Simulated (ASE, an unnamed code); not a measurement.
# h-BN/1T-TaS2 heterobilayer (59 atoms): cost and accuracy of settings, part 3 of 3

Aim: see how far forces and energy of h-BN/1T-TaS2 heterobilayer (59 atoms) move when the settings change, and what each change costs. A setting counts as converged where the r.m.s. difference of forces stays under 1 % of the r.m.s. force.

unnamed code; Kohn-Sham DFT, PBE+D4, PAW (set soft_2), plane waves.

The cell: 16 B, 16 N, 9 Ta and 18 S. Beside vacuum, support functions can miss their usual error bounds without a warning. The levels lack spin–orbit coupling.

So far. Step 7 (Support functions medium): Forces differ from the reference by 0.54 meV/Å r.m.s., 0.17 % of their size, well within a tolerance of 1 %; the energy by -2.2 meV/atom. Step 8 (Dispersion D3(BJ)+ATM): Forces differ from the reference by 4.9 meV/Å r.m.s., 1.5 % of their size.

**10. What the reference run shows (continued)**

Valence density in the ca plane at fractional y = 0.075, with atoms of N and S within 0.2 Å of it. It is the smooth field of the valence electrons, not physical close to the nuclei.

Values in e/Å³, 13 rows by 16 columns, each cell a mean:
```
0.0 0.0 0.0 0.0 0.5 2.0 0.1 0.1 0.2 0.4 0.6 0.3 0.0 0.0 0.0 0.0
0.0 0.0 0.0 0.0 0.5 2.0 0.1 0.3 0.7 0.3 0.3 0.1 0.0 0.0 0.0 0.0
0.0 0.0 0.0 0.0 0.2 0.5 0.1 0.7 0.8 0.3 0.1 0.0 0.0 0.0 0.0 0.0
0.0 0.0 0.0 0.0 0.4 1.4 0.1 0.4 0.8 0.3 0.2 0.1 0.0 0.0 0.0 0.0
0.0 0.0 0.0 0.0 0.6 2.4 0.1 0.1 0.2 0.5 0.5 0.2 0.0 0.0 0.0 0.0
0.0 0.0 0.0 0.0 0.2 0.6 0.1 0.2 0.4 0.3 0.4 0.2 0.0 0.0 0.0 0.0
0.0 0.0 0.0 0.0 0.3 1.0 0.1 0.6 0.8 0.3 0.1 0.0 0.0 0.0 0.0 0.0
0.0 0.0 0.0 0.0 0.7 2.6 0.2 0.6 0.9 0.3 0.1 0.0 0.0 0.0 0.0 0.0
0.0 0.0 0.0 0.0 0.3 0.9 0.1 0.1 0.3 0.4 0.4 0.2 0.0 0.0 0.0 0.0
0.0 0.0 0.0 0.0 0.2 0.6 0.1 0.1 0.3 0.4 0.5 0.2 0.0 0.0 0.0 0.0
0.0 0.0 0.0 0.0 0.6 2.4 0.2 0.5 0.8 0.3 0.2 0.1 0.0 0.0 0.0 0.0
0.0 0.0 0.0 0.0 0.4 1.5 0.1 0.7 0.8 0.3 0.1 0.0 0.0 0.0 0.0 0.0
0.0 0.0 0.0 0.0 0.2 0.4 0.1 0.3 0.6 0.3 0.3 0.1 0.0 0.0 0.0 0.0
```
Columns run along c (18.4 Å), rows up along a (10.0 Å). Atoms in or near the plane, at fractional coordinates: N at (0.33, 0.17), N at (0.33, 0.42), N at (0.33, 0.67), N at (0.33, 0.92), S at (0.51, 0.79), S at (0.51, 0.13), S at (0.51, 0.46).

Mean Löwdin charges: B +0.41, N -0.35, S -0.19, Ta +0.59 e (they miss 0.81 % of the electrons, so they add up to more than the cell's charge). Mean Bader charges: B +2.22, N -2.21, S -0.92, Ta +1.84 e. Within 0.4 eV of the Fermi level the largest share is Ta d (71 % of the projected weight). The potential slopes across the vacuum by 0.024 eV/Å: the slab bears a dipole, and with periodic images along the normal there is no flat vacuum level to read.

**11. Local order**

These statistics describe the geometry on which the runs were made.

Normalised to the volume that the atoms fill. g(r), total and by pair (bins of 0.2 Å):

```
r (Å)  total   S-S   S-B   S-N   S-Ta    B-B    B-N
 1.40   3.85  0.00  0.00  0.00   0.00   0.00  26.20
 1.60   0.00  0.00  0.00  0.00   0.00   0.00   0.00
 1.80   0.00  0.00  0.00  0.00   0.00   0.00   0.00
 2.00   0.00  0.00  0.00  0.00   0.00   0.00   0.00
 2.20   0.00  0.00  0.00  0.00   0.00   0.00   0.00
 2.40   1.82  0.00  0.00  0.00  16.00   2.61   0.00
 2.60   2.21  0.00  0.00  0.00   0.00  14.70   0.00
 2.80   0.49  0.00  0.00  0.00   0.00   0.00   3.31
 3.00   0.47  0.00  0.00  0.00   0.00   0.00   3.21
 3.20   0.00  0.00  0.00  0.00   0.00   0.00   0.00
 3.40   1.40  8.70  0.61  0.53   0.00   0.00   0.00
 3.60   0.54  3.72  0.55  0.63   0.00   0.00   0.00
 3.80   1.29  0.00  0.56  0.63   0.00   0.00   7.45
 4.00   0.16  0.00  0.51  0.44   0.00   0.00   0.00
 4.20   0.71  0.00  0.57  0.57   5.65   0.00   0.00
 4.40   0.99  0.00  0.42  0.42   0.00   5.80   0.00
 4.60   0.17  0.00  0.52  0.52   0.00   0.00   0.00
 4.80   0.19  0.00  0.40  0.44   0.00   0.00   0.00
 5.00   1.07  2.00  0.33  0.29   0.00   4.34   0.00
 5.20   0.89  0.00  0.53  0.56   0.00   0.00   4.02
 5.40   0.86  0.00  0.31  0.31   6.85   0.00   0.00
 5.60   0.25  0.00  0.36  0.33   0.00   0.00   0.00
 5.80   0.91  2.90  0.51  0.48   0.00   0.00   1.63
 6.00   0.47  2.74  0.25  0.31   0.00   0.00   0.00
 6.20   0.24  0.00  0.27  0.26   0.00   0.00   0.23
 6.40   0.66  0.00  0.59  0.59   0.00   0.00   2.51
 6.60   1.23  1.18  0.68  0.63   0.00   4.96   0.00
 6.80   0.41  1.00  0.55  0.55   0.00   0.00   0.00
```

Bonds by pair of elements; cutoffs follow the first minimum of g(r), held within bounds set by covalent radii, and pairs that aren't listed don't count as bonded:

```csv
pair A-B,cutoff (Å),bonds,mean length (Å),spread (Å),shortest (Å),B about A,A about B
S-Ta,3.22,54,2.46,0.013,2.43,3,6
B-N,1.88,48,1.45,0.012,1.43,3,3
```

How many atoms have how many bonded neighbours:

```csv
element,mean,3,6
B,3,16,0
N,3,16,0
S,3,18,0
Ta,6,0,9
```

Bond angles, per cent of each kind in bins of 5°:

```csv
angle (°),S-Ta-S,Ta-S-Ta,N-B-N,B-N-B
80–85,3.0,5.6,0.0,0.0
85–90,37.0,94.4,0.0,0.0
90–95,38.5,0.0,0.0,0.0
95–100,1.5,0.0,0.0,0.0
100–105,0.0,0.0,0.0,0.0
105–110,0.0,0.0,0.0,0.0
110–115,0.0,0.0,0.0,0.0
115–120,0.0,0.0,50.0,50.0
120–125,0.0,0.0,50.0,50.0
125–130,0.0,0.0,0.0,0.0
130–135,0.0,0.0,0.0,0.0
135–140,0.0,0.0,0.0,0.0
140–145,0.0,0.0,0.0,0.0
145–150,0.0,0.0,0.0,0.0
150–155,0.0,0.0,0.0,0.0
155–160,0.0,0.0,0.0,0.0
160–165,0.0,0.0,0.0,0.0
165–170,0.0,0.0,0.0,0.0
170–175,0.0,0.0,0.0,0.0
175–180,20.0,0.0,0.0,0.0
```

Bond angles (no mean is given where the spread exceeds 20°):

```
  angle  count  mean (°)  spread (°)
 S-Ta-S    135         -           -
Ta-S-Ta     54      85.6         0.4
  N-B-N     48       120         0.8
  B-N-B     48       120         0.8
```

With the cutoffs above, all B atoms have 3, all N atoms have 3, all S atoms have 3 and all Ta atoms have 6 bonded neighbours.

The surroundings of B27, which bears the longest force, nearest first, numbered as they follow in the input and with coordinates relative to it.

```
atom      x      y      z  distance (Å)  bonds  Löwdin charge (e)     Fx     Fy  Fz (eV/Å)
 B27   0.00   0.00   0.00          0.00      3               0.41  -0.35   1.38       0.13
 N28   1.24  -0.70   0.01          1.43      3              -0.35   0.20  -0.32      -0.08
 N20  -1.26  -0.69   0.00          1.44      3              -0.35  -0.14  -0.76      -0.19
 N30   0.01   1.48   0.00          1.48      3              -0.35  -0.74  -0.87      -0.07
 B25   1.24  -2.15   0.01          2.48      3               0.41   0.31  -0.36      -0.02
  B3   2.49   0.02  -0.01          2.49      3               0.41   0.91   0.14       0.16
 B17  -1.27  -2.15   0.00          2.50      3               0.41   0.49   0.36       0.02
 B19  -2.52   0.02  -0.02          2.52      3               0.41   0.23   0.42       0.44
 B29  -1.27   2.18  -0.01          2.52      3               0.41   0.50   0.61       0.15
  B5   1.25   2.20   0.00          2.53      3               0.40   0.29  -0.22      -0.09
```

The column of bonds counts only the pairs S-Ta within 3.22 Å, B-N within 1.88 Å; other neighbours, such as metal atoms beside each other in a compound, aren't counted, and periodic images can show an atom twice.

**12. Results**

```json
{
 "free energy per atom": "-1938.0446 eV/atom",
 "r.m.s. force component": "0.3149 eV/Å",
 "wall time of the 7 DFT runs": "10 min"
}
```

What this shows: Tightening the reference moves its forces by 0.051 % with a cutoff of 600 eV, within the tolerance. No finished run tests a denser k-mesh on its own, so convergence there is open, and in a cell without a clear gap sampling can be the largest error. Of the other numerical variants, support functions medium (0.17 %) and cutoff 350 eV (0.98 %) stay within 1 % of the reference; Γ point alone (46 %) lies over 1 %. Among the changes of functional, dispersion, potentials or spin set against this reference, functional revPBE+D4 moves the forces most, by 20 meV/Å r.m.s. (6.5 %). Differences between support functions and plane waves include what basis error the plane-wave run still has.

14 levels are partly filled, by over 2 % (on the run's k-points): no clear gap opens at this level. Levels of broken or missing bonds inside a gap of the host would look the same. With the cutoffs above, all B atoms have 3, all N atoms have 3, all S atoms have 3 and all Ta atoms have 6 bonded neighbours.

Caveats: The geometry was built by rule, was displaced at random and isn't relaxed at this level: its force components are 0.31 eV/Å r.m.s. The slab bears a dipole and has periodic images along its normal, so a spurious field crosses the vacuum.

Wall times in the study that this comes from, which may hold more runs than are used here (Ta9B16S18N16, 59 atoms), on shared hosts:

| program | run | level | k-mesh | cutoff | hardware | wall time |
| --- | --- | --- | --- | --- | --- | --- |
| ASE | building the cell | – | – | – | 1 thread of Intel Xeon at 2.80GHz (Skylake/Cascade Lake) | 3.6 s |
| unnamed code | SCF and DOS | PBE+D4 | 2×2×1 | 420 eV | 4 threads of Arm Neoverse V2 | 3.7 min |
| unnamed code | SCF and DOS (altered settings) | PBE+D4 | 1×1×1 | 420 eV | 4 threads of Arm Neoverse V2 | 15 s |
| unnamed code | SCF and DOS | PBE+D4 | 2×2×1 | 600 eV | 4 threads of Arm Neoverse V2 | 1.9 min |
| unnamed code | SCF and DOS | PBE+D4 | 2×2×1 | 350 eV | 4 threads of Arm Neoverse V2 | 50 s |
| unnamed code | SCF and DOS | revPBE+D4 | 2×2×1 | 420 eV | 4 threads of Arm Neoverse V2 | 64 s |
| unnamed code | SCF | PBE+D4, medium-accuracy support functions | 2×2×1 | 420 eV | 4 threads of Arm Neoverse V2 | 92 s |
| unnamed code | SCF and DOS | PBE+D3(BJ) | 2×2×1 | 420 eV | 4 threads of Arm Neoverse V2 | 62 s |

[Logs are printed without paths, hosts, clocks, repeated set-up lines and the standing remarks that a program may print on its own settings, such as how far it seeks lower states.]

[Hosts, paths, dates, database ids (printed as entryN), source tags and the programs' standing remarks are cut or masked in the printed files.]
